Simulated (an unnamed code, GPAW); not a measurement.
# Geometry or basis: what sets the conductance of propane-1,3-diamine between two Cu chains, part 3 of 4

How well does propane-1,3-diamine between two Cu chains conduct once its atoms have relaxed, and how much do cheaper levels lose?

GPAW 26.7.0 and the unnamed code; unnamed-code plane waves; relaxation of the junction with the lead ends held (the session's first sound run).

So far, transmission at the Fermi level (one spin): step 3 (plane waves, PBE) 1.0e-3. Also open channels of the lead at the Fermi level (one spin): step 3 1.

## 4. GPAW, dzp

Localised orbitals split the wire into layers that couple to their neighbours alone, which is what the Green's function method needs; double zeta with polarisation is the usual level for numbers.

This step: GPAW LCAO, PAW setups; Landauer transmission from Green's functions with principal layers (ASE), zero bias (GPAW 26.7.0).

run.py reads:

```python
import json
import numpy as np
from ase import Atoms
from ase.transport.calculators import TransportCalculator
from gpaw import GPAW, FermiDirac
from gpaw.lcao.tools import get_lcao_hamiltonian
from scipy.linalg import eigh

# The junction with lead layers at both ends, along the third cell vector
device = Atoms(
    ['Cu', 'Cu', 'Cu', 'Cu', 'Cu', 'Cu', 'H', 'H', 'N', 'H', 'H', 'C', 'H', 'H', 'C', 'C', 'H', 'H', 'N', 'H', 'H', 'Cu', 'Cu', 'Cu', 'Cu', 'Cu', 'Cu'],
    positions=[
        [4.95433, 4.50000, 1.15000],
        [4.95433, 4.50000, 3.45000],
        [4.95433, 4.50000, 5.75000],
        [4.95433, 4.50000, 8.05000],
        [5.99249, 4.54794, 10.18935],
        [5.24534, 4.51153, 12.37024],
        [3.83543, 3.72711, 14.26245],
        [3.91654, 5.35708, 14.29001],
        [4.49723, 4.51131, 14.26991],
        [5.92006, 3.53480, 15.46562],
        [6.01566, 5.29528, 15.48943],
        [5.31462, 4.44993, 15.51703],
        [3.76777, 3.63654, 16.79579],
        [3.87348, 5.40016, 16.82439],
        [4.48068, 4.47878, 16.81097],
        [5.30860, 4.40789, 18.10722],
        [6.01790, 5.24492, 18.16087],
        [5.90460, 3.48554, 18.13595],
        [4.48629, 4.44282, 19.35199],
        [3.92109, 5.29918, 19.35768],
        [3.81062, 3.67092, 19.33056],
        [5.22294, 4.35120, 21.25404],
        [5.94812, 4.18451, 23.43635],
        [4.95433, 4.50000, 25.57469],
        [4.95433, 4.50000, 27.87469],
        [4.95433, 4.50000, 30.17469],
        [4.95433, 4.50000, 32.47469]],
    cell=[[9.90866, 0.0, 0.0], [0.0, 9.0, 0.0], [0.0, 0.0, 33.62469]],
    pbc=True)

# One principal layer of the lead: the first 3 atoms of the device
lead = Atoms(
    ['Cu', 'Cu', 'Cu'],
    positions=[
        [4.95433, 4.50000, 1.15000],
        [4.95433, 4.50000, 3.45000],
        [4.95433, 4.50000, 5.75000]],
    cell=[[9.90866, 0.0, 0.0], [0.0, 9.0, 0.0], [0.0, 0.0, 6.9]],
    pbc=True)

settings = dict(mode='lcao', basis='dzp', xc='PBE', h=0.18,
                occupations=FermiDirac(0.1), maxiter=250,
                mixer=dict(beta=0.1, nmaxold=8, weight=100.0),
                convergence=dict(density=0.0001))
energies = np.arange(-2, 2 + 1e-9, 0.025)
eta = 0.0001
n1, n2 = 1, 1
# k and -k transmit alike, so half of the mesh across the current serves
mesh = [(i, j) for i in range(n1) for j in range(n2) if (i, j) <= (-i % n1, -j % n2)]
weights = np.array([1 if (i, j) == (-i % n1, -j % n2) else 2 for i, j in mesh]) / (n1 * n2)

# [... helper functions left out ...]
fermi_lead = ground_state(lead, (1, 1, 16), 'lead.txt')
fermi_device = ground_state(device, (1, 1, 3), 'device.txt')
# [... loop over the mesh left out, but for ...]
        # Shift the lead onto the potential of the device's first layer
        shift = ((H[:, 0, 0] - H0[:, 0, 0]) / S0[0, 0]).real.mean()
# [...]
kT = 8.617333e-5 * 300
bias = [0.1, 0.2, 0.5, 1.0, 1.5, 2.0]
# [... integrals and printing left out ...]
```

Started as:

```sh
> OMP_NUM_THREADS=1 OPENBLAS_NUM_THREADS=1 python run.py
```

Numbers of over 12 decimals in the logs are rounded to 6 here.

The program printed:

```text
basis functions: device 295, principal layer 45
Fermi level: lead -3.7545 eV, device -2.6845 eV; lead shifted by -0.0137 eV
largest coupling past the next layer 4.59e-05 eV, largest misfit of the first layer 0.060 eV
  E-E_F (eV)   T (one spin)  channels
    -2.000    3.3514e-02    1.0000
    -1.975    3.6479e-02    1.0000
    -1.950    3.8085e-02    1.0000
    -1.925    3.4548e-02    1.0000
    -1.900    1.8064e-02    1.0000
    -1.875    8.0990e-03    1.0000
    -1.850    2.4709e-02    1.0000
    -1.825    3.7274e-02    1.0000
    -1.800    1.7876e-01    1.0000
    -1.775    2.4224e-02    1.0000
    -1.750    1.6336e-02    1.0000
    -1.725    1.1898e-02    3.0000
    -1.700    7.1365e-03    3.0000
    -1.675    3.9338e-03    3.0000
    -1.650    2.2326e-03    3.0000
    -1.625    1.5057e-03    3.0000
[...]
1.825    3.0493e-03    1.0000
     1.850    2.8382e-03    1.0000
     1.875    2.6004e-03    1.0000
     1.900    2.3393e-03    1.0000
     1.925    2.0599e-03    1.0000
     1.950    1.7685e-03    1.0000
     1.975    1.4727e-03    1.0000
     2.000    1.1813e-03    1.0000
conductance at 300 K: 0.0010668 G0 a cell; thermopower -1.146 uV/K
current from the zero-bias T(E) at 0.1 V: 0.0082732 uA
current from the zero-bias T(E) at 0.2 V: 0.016619 uA
current from the zero-bias T(E) at 0.5 V: 0.043535 uA
current from the zero-bias T(E) at 1.0 V: 0.091622 uA
current from the zero-bias T(E) at 1.5 V: 0.14827 uA
current from the zero-bias T(E) at 2.0 V: 0.31168 uA
```

This step gave:

| Item | Value |
| --- | --- |
| conductance | 0.001067 G₀ |
| largest coupling past the next principal layer | 4.59e-5 eV |
| largest misfit of the first principal layer | 0.05955 eV |
| shift that aligns the lead | -0.01375 eV |
| basis functions of the junction | 295 |
| basis functions of a principal layer | 45 |
| transmission at the Fermi level (one spin) | 0.001065 |

One spin. Table of transmission, zone mean by energy, zero at the Fermi level:

energy (eV), log10 transmission, zone mean and a bar from the least value:
```
   -2.000       -1.5 ####################
   -1.800       -0.7 ##############################
   -1.600       -2.9 #
   -1.400       -2.0 ##############
   -1.200       -2.0 #############
   -1.000       -1.8 ################
   -0.800       -2.5 #######
   -0.600       -2.8 ##
   -0.400       -2.9 #
   -0.200       -2.9 ##
    0.000       -3.0 
    0.200       -2.9 
    0.400       -2.9 #
    0.600       -2.8 ##
    0.800       -2.8 ###
    1.000       -2.7 ####
    1.200       -2.6 #####
    1.400       -2.5 #######
    1.600       -2.4 #######
    1.800       -2.5 #######
    2.000       -2.9 #
```

Crossings of the lead's bands, unfolded to its shortest repeat. The open channels, zone mean by energy, zero at the Fermi level:

energy (eV), open channels, zone mean and a bar from the least value:
```
   -2.000       1.00 
   -1.800       1.00 
   -1.600       3.00 ############
   -1.400       3.00 ############
   -1.200       4.00 ##################
   -1.000       4.00 ##################
   -0.800       6.00 ##############################
   -0.600       6.00 ##############################
   -0.400       4.00 ##################
   -0.200       3.00 ############
    0.000       1.00 
    0.200       1.00 
    0.400       1.00 
    0.600       1.00 
    0.800       1.00 
    1.000       1.00 
    1.200       1.00 
    1.400       1.00 
    1.600       1.00 
    1.800       1.00 
    2.000       1.00
```

Not self-consistent under bias; the bias window is split evenly. Table of current through one cell, from the zero-bias transmission by bias:

| bias (V) | current through one cell, from the zero-bias transmission (nA) |
| --- | --- |
| 0.100 | 8.27 |
| 0.200 | 16.6 |
| 0.500 | 43.5 |
| 1.000 | 91.6 |
| 1.500 | 148 |
| 2.000 | 312 |

Transmission of the three most open eigenchannels against energy, zero at the Fermi level:

```csv
energy (eV),channel 1,channel 2,channel 3
-2.000,0.0335,0,0
-1.900,0.0181,0,0
-1.800,0.179,0,0
-1.700,0.00713,6.4e-6,4.2e-9
-1.600,0.00108,1.8e-4,3.3e-8
-1.500,0.00276,5.8e-5,3.4e-7
-1.400,0.0111,1.1e-4,6.5e-6
-1.300,0.00890,1.3e-5,3.4e-7
-1.200,0.00929,1.5e-5,8.1e-6
-1.100,0.0119,1.3e-5,9.8e-6
-1.000,0.0155,2.3e-5,6.4e-6
-0.900,0.00576,2.8e-5,5.1e-6
-0.800,0.00349,1.3e-5,2.6e-6
-0.700,0.00118,3.7e-5,9.5e-7
-0.600,0.00144,1.1e-5,3.0e-7
-0.500,0.00135,9.1e-7,6.0e-8
-0.400,0.00126,2.7e-7,4.7e-8
-0.300,0.00120,8.3e-8,2.9e-8
-0.200,0.00139,2.6e-8,2.2e-10
-0.100,0.00104,0,0
0.000,0.00106,0,0
0.100,0.00109,0,0
0.200,0.00113,0,0
0.300,0.00118,0,0
0.400,0.00125,0,0
0.500,0.00133,0,0
0.600,0.00143,0,0
0.700,0.00155,0,0
0.800,0.00170,0,0
0.900,0.00187,0,0
1.000,0.00208,0,0
1.100,0.00232,0,0
1.200,0.00260,0,0
1.300,0.00292,0,0
1.400,0.00324,0,0
1.500,0.00354,0,0
1.600,0.00373,0,0
1.700,0.00367,0,0
1.800,0.00323,0,0
1.900,0.00234,0,0
2.000,0.00118,0,0
```

At the Fermi level T is 0.00106 against 1.0e-3 in plane waves. Couplings past the next layer reach 4.6e-5 eV, small enough to drop; the matrix elements of the cell's first layer differ from the bulk lead's by up to 0.060 eV. That layer keeps its own values in the calculation, and only beyond it is the lead taken as perfect. The Fermi levels of lead and junction count from different zeros of potential, one for each periodic cell; with both set to zero, the small remaining shift is what aligns them. By hand: G = 0.001067 × 77.48 μS = 0.0827 μS, a resistance of 12098 kΩ; at 0.1 V a linear junction would pass 0.00827 μA, and the integral over the bias window gives 0.00827 μA.

## 5. Single-zeta polarised basis

One radial function a shell plus polarisation makes the matrices smaller; the question is what that costs.

run.py, as its differences from that of step 4:

```diff
@@ -52,3 +52,3 @@
 
-settings = dict(mode='lcao', basis='dzp', xc='PBE', h=0.18,
+settings = dict(mode='lcao', basis='szp(dzp)', xc='PBE', h=0.18,
                 occupations=FermiDirac(0.1), maxiter=250,
```

The program printed:

```text
basis functions: device 193, principal layer 27
Fermi level: lead -3.7938 eV, device -2.6642 eV; lead shifted by -0.0080 eV
largest coupling past the next layer 4.61e-05 eV, largest misfit of the first layer 0.057 eV
  E-E_F (eV)   T (one spin)  [channel counts left out]
    -2.000    9.4187e-03
    -1.975    9.8378e-03
    -1.950    1.0192e-02
[...]
1.975    6.0041e-02
     2.000    6.2280e-02
conductance at 300 K: 0.0011776 G0 a cell; thermopower -9.987 uV/K
current from the zero-bias T(E) at 0.1 V: 0.0091437 uA
current from the zero-bias T(E) at 0.2 V: 0.018453 uA
current from the zero-bias T(E) at 0.5 V: 0.047994 uA
current from the zero-bias T(E) at 1.0 V: 0.10789 uA
current from the zero-bias T(E) at 1.5 V: 0.20738 uA
current from the zero-bias T(E) at 2.0 V: 0.7545 uA
```

Numbers from this step:

- conductance: 0.001178 G₀
- largest coupling past the next principal layer: 4.61e-5 eV
- largest misfit of the first principal layer: 0.05679 eV
- shift that aligns the lead: -0.008016 eV
- basis functions of the junction: 193
- basis functions of a principal layer: 27
- transmission at the Fermi level (one spin): 0.001173

The conductance, 0.00118 G₀, lies 10 % above that of the dzp run.

## 6. GPAW, sz: basis = "sz(dzp)"

The minimal basis is the cheapest rung: no second zeta and no polarisation.

run.py, as its differences from that of step 5:

```diff
@@ -52,3 +52,3 @@
 
-settings = dict(mode='lcao', basis='szp(dzp)', xc='PBE', h=0.18,
+settings = dict(mode='lcao', basis='sz(dzp)', xc='PBE', h=0.18,
                 occupations=FermiDirac(0.1), maxiter=250,
```

The program printed:

```text
basis functions: device 102, principal layer 18
Fermi level: lead -3.5934 eV, device -2.4129 eV; lead shifted by -0.0005 eV
largest coupling past the next layer 4.64e-05 eV, largest misfit of the first layer 0.046 eV
  E-E_F (eV)   T (one spin)  [channel counts left out]
    -2.000    7.8513e-03
    -1.975    7.7642e-03
    -1.950    7.4241e-03
[...]
1.975    6.2878e-02
     2.000    6.3519e-02
conductance at 300 K: 0.0018624 G0 a cell; thermopower -8.562 uV/K
current from the zero-bias T(E) at 0.1 V: 0.014504 uA
current from the zero-bias T(E) at 0.2 V: 0.02957 uA
current from the zero-bias T(E) at 0.5 V: 0.078834 uA
current from the zero-bias T(E) at 1.0 V: 0.16782 uA
current from the zero-bias T(E) at 1.5 V: 0.29071 uA
current from the zero-bias T(E) at 2.0 V: 0.67755 uA
```

Numbers from this step:

```yaml
conductance: 0.001862 G₀
largest_coupling_past_the_next_principal_layer: 4.64e-5 eV
largest_misfit_of_the_first_principal_layer: 0.04619 eV
shift_that_aligns_the_lead: -4.94e-4 eV
basis_functions_of_the_junction: 102
basis_functions_of_a_principal_layer: 18
transmission_at_the_fermi_level_one_spin: 0.001844
```

One spin. Transmission, zone mean against energy, zero at the Fermi level:

energy (eV), transmission, zone mean and a bar:
```
   -2.000     0.0079 ###
   -1.800     0.0285 #############
   -1.600     0.0039 #
   -1.400     0.0130 ######
   -1.200     0.0159 #######
   -1.000     0.0250 ############
   -0.800     0.0027 #
   -0.600     0.0011 
   -0.400     0.0012 
   -0.200     0.0018 
    0.000     0.0018 
    0.200     0.0025 #
    0.400     0.0035 #
    0.600     0.0050 ##
    0.800     0.0073 ###
    1.000     0.0109 #####
    1.200     0.0166 #######
    1.400     0.0255 ############
    1.600     0.0383 ##################
    1.800     0.0533 #########################
    2.000     0.0635 ##############################
```

The conductance, 0.00186 G₀, lies 75 % above that of the dzp run.

## 7. LDA in the dzp basis: xc = "LDA"

Back in the dzp basis, the functional changes from PBE to LDA, to set the spread between functionals beside that between bases.

run.py, as its differences from that of step 6:

```diff
@@ -52,3 +52,3 @@
 
-settings = dict(mode='lcao', basis='sz(dzp)', xc='PBE', h=0.18,
+settings = dict(mode='lcao', basis='dzp', xc='LDA', h=0.18,
                 occupations=FermiDirac(0.1), maxiter=250,
```

The program printed:

```text
basis functions: device 295, principal layer 45
Fermi level: lead -4.1249 eV, device -3.0318 eV; lead shifted by -0.0148 eV
largest coupling past the next layer 3.60e-05 eV, largest misfit of the first layer 0.061 eV
  E-E_F (eV)   T (one spin)  [channel counts left out]
    -2.000    4.1812e-02
    -1.975    4.2800e-02
    -1.950    3.8862e-02
[...]
1.975    2.2894e-03
     2.000    1.9981e-03
conductance at 300 K: 0.0011673 G0 a cell; thermopower -0.7838 uV/K
current from the zero-bias T(E) at 0.1 V: 0.0090506 uA
current from the zero-bias T(E) at 0.2 V: 0.018162 uA
current from the zero-bias T(E) at 0.5 V: 0.047414 uA
current from the zero-bias T(E) at 1.0 V: 0.099714 uA
current from the zero-bias T(E) at 1.5 V: 0.16091 uA
current from the zero-bias T(E) at 2.0 V: 0.3349 uA
```

Numbers from this step:

```yaml
conductance: 0.001167 G₀
largest_coupling_past_the_next_principal_layer: 3.60e-5 eV
largest_misfit_of_the_first_principal_layer: 0.06125 eV
shift_that_aligns_the_lead: -0.01476 eV
basis_functions_of_the_junction: 295
basis_functions_of_a_principal_layer: 45
transmission_at_the_fermi_level_one_spin: 0.001166
```

One spin. Transmission, zone mean against energy, zero at the Fermi level:

energy (eV), transmission, zone mean and a bar:
```
   -2.000     0.0418 ##############################
   -1.900     0.0076 #####
   -1.825     0.0361 ##########################
   -1.800     0.0105 #######
   -1.775     0.0214 ###############
   -1.700     0.0073 #####
   -1.600     0.0013 
   -1.500     0.0025 #
   -1.400     0.0110 #######
   -1.300     0.0086 ######
   -1.200     0.0084 #####
   -1.100     0.0108 #######
   -1.000     0.0148 ##########
   -0.975     0.0151 ##########
   -0.900     0.0078 #####
   -0.800     0.0038 ##
   -0.700     0.0013 
   -0.600     0.0017 
   -0.500     0.0015 
   -0.400     0.0014 
   -0.300     0.0013 
   -0.200     0.0015 
   -0.100     0.0012 
    0.000     0.0012 
    0.100     0.0012 
    0.200     0.0012 
    0.300     0.0013 
    0.400     0.0013 
    0.500     0.0014 
    0.600     0.0015 
    0.700     0.0016 
    0.800     0.0018 
    0.900     0.0019 #
    1.000     0.0021 #
    1.100     0.0024 #
    1.200     0.0027 #
    1.300     0.0030 #
    1.400     0.0033 ##
    1.500     0.0037 ##
    1.600     0.0039 ##
    1.700     0.0040 ##
    1.800     0.0038 ##
    1.900     0.0031 #
    2.000     0.0020 #
```

The conductance, 0.00117 G₀, lies 9.4 % above that of the dzp run.

## 8. The structure as built: geometry = "as built"

The dzp basis with PBE on the structure as first built shows what the relaxation was worth.

run.py, as its differences from that of step 7:

```diff
@@ -16,21 +16,21 @@
         [4.95433, 4.50000, 8.05000],
-        [5.99249, 4.54794, 10.18935],
-        [5.24534, 4.51153, 12.37024],
-        [3.83543, 3.72711, 14.26245],
-        [3.91654, 5.35708, 14.29001],
-        [4.49723, 4.51131, 14.26991],
-        [5.92006, 3.53480, 15.46562],
-        [6.01566, 5.29528, 15.48943],
-        [5.31462, 4.44993, 15.51703],
-        [3.76777, 3.63654, 16.79579],
-        [3.87348, 5.40016, 16.82439],
-        [4.48068, 4.47878, 16.81097],
-        [5.30860, 4.40789, 18.10722],
-        [6.01790, 5.24492, 18.16087],
-        [5.90460, 3.48554, 18.13595],
-        [4.48629, 4.44282, 19.35199],
-        [3.92109, 5.29918, 19.35768],
-        [3.81062, 3.67092, 19.33056],
-        [5.22294, 4.35120, 21.25404],
-        [5.94812, 4.18451, 23.43635],
+        [4.95433, 4.50000, 10.35000],
+        [4.95433, 4.50000, 12.65000],
+        [3.33807, 3.68582, 14.34455],
+        [3.33807, 5.31417, 14.34455],
+        [3.95164, 4.50000, 14.34573],
+        [5.41922, 3.61774, 15.54115],
+        [5.41922, 5.38226, 15.54115],
+        [4.77006, 4.50000, 15.55393],
+        [3.25000, 3.61695, 16.81235],
+        [3.25000, 5.38303, 16.81235],
+        [3.90211, 4.49999, 16.81235],
+        [4.77006, 4.49999, 18.07076],
+        [5.41922, 5.38225, 18.08354],
+        [5.41922, 3.61774, 18.08354],
+        [3.95164, 4.50000, 19.27896],
+        [3.33807, 5.31417, 19.28015],
+        [3.33807, 3.68582, 19.28015],
+        [4.95433, 4.50000, 20.97469],
+        [4.95433, 4.50000, 23.27469],
         [4.95433, 4.50000, 25.57469],
@@ -52,3 +52,3 @@
 
-settings = dict(mode='lcao', basis='dzp', xc='LDA', h=0.18,
+settings = dict(mode='lcao', basis='dzp', xc='PBE', h=0.18,
                 occupations=FermiDirac(0.1), maxiter=250,
```

The program printed:

```text
basis functions: device 295, principal layer 45
Fermi level: lead -3.7545 eV, device -2.7652 eV; lead shifted by -0.0060 eV
largest coupling past the next layer 4.59e-05 eV, largest misfit of the first layer 0.027 eV
  E-E_F (eV)   T (one spin)  [channel counts left out]
    -2.000    1.2060e-05
    -1.975    8.6998e-07
    -1.950    5.5141e-05
[...]
1.975    3.4249e-03
     2.000    3.8275e-03
conductance at 300 K: 0.0075347 G0 a cell; thermopower 22.95 uV/K
current from the zero-bias T(E) at 0.1 V: 0.058882 uA
current from the zero-bias T(E) at 0.2 V: 0.12113 uA
current from the zero-bias T(E) at 0.5 V: 0.3351 uA
current from the zero-bias T(E) at 1.0 V: 0.65593 uA
current from the zero-bias T(E) at 1.5 V: 0.95843 uA
current from the zero-bias T(E) at 2.0 V: 1.2939 uA
```

Numbers from this step:

| Property | Result |
| --- | --- |
| conductance | 0.007535 G₀ |
| largest coupling past the next principal layer | 4.59e-5 eV |
| largest misfit of the first principal layer | 0.02693 eV |
| shift that aligns the lead | -0.005997 eV |
| transmission at the Fermi level (one spin) | 0.007383 |

One spin. The transmission, zone mean by energy, zero at the Fermi level:

energy (eV), log10 transmission, zone mean and a bar from the least value:
```
   -2.000       -4.9 ####
   -1.900       -3.0 ##############
   -1.800       -1.3 ########################
   -1.750       -0.2 ##############################
   -1.700       -2.0 ####################
   -1.600       -1.9 #####################
   -1.500       -1.0 #########################
   -1.400       -1.5 #######################
   -1.300       -1.5 #######################
   -1.200       -1.6 ######################
   -1.100       -1.7 ######################
   -1.000       -1.7 #####################
   -0.900       -1.8 #####################
   -0.800       -1.8 #####################
   -0.700       -1.8 #####################
   -0.600       -1.9 #####################
   -0.500       -1.9 #####################
   -0.400       -1.9 #####################
   -0.300       -1.9 #####################
   -0.200       -1.8 #####################
   -0.100       -2.0 ####################
    0.000       -2.1 ###################
    0.100       -2.2 ###################
    0.200       -2.3 ##################
    0.300       -2.4 ##################
    0.400       -2.6 #################
    0.500       -2.7 ################
    0.600       -2.8 ################
    0.700       -2.9 ###############
    0.800       -3.1 ##############
    0.900       -3.2 #############
    1.000       -3.5 ############
    1.100       -3.8 ##########
    1.200       -4.3 ########
    1.300       -5.7 
    1.400       -4.6 ######
    1.500       -3.9 ##########
    1.600       -3.4 ############
    1.700       -3.1 ##############
    1.800       -2.8 ###############
    1.900       -2.6 #################
    2.000       -2.4 ##################
```

The conductance, 0.00753 G₀, lies a factor of 7.1 above that of the dzp run.

## 9. The ladder

Times are wall times on the hardware named with each run. Results by setting:

```
no.      run  conductance (G₀)     time  memory (GiB)
  1   pw PBE           9.99e-4  3.5 min           4.1
  2      dzp          0.001067        -             -
  3      szp          0.001178        -             -
  4       sz          0.001862        -             -
  5  dzp LDA          0.001167        -             -
  6  asbuilt          0.007535        -             -
```

[end of part 3 of 4]

[Logs are printed without paths, hosts, clocks, repeated set-up lines and the standing remarks that a program may print on its own settings, such as how far it seeks lower states.]

[Hosts, paths, dates, database ids (printed as entryN), source tags and the programs' standing remarks are cut or masked in the printed files.]
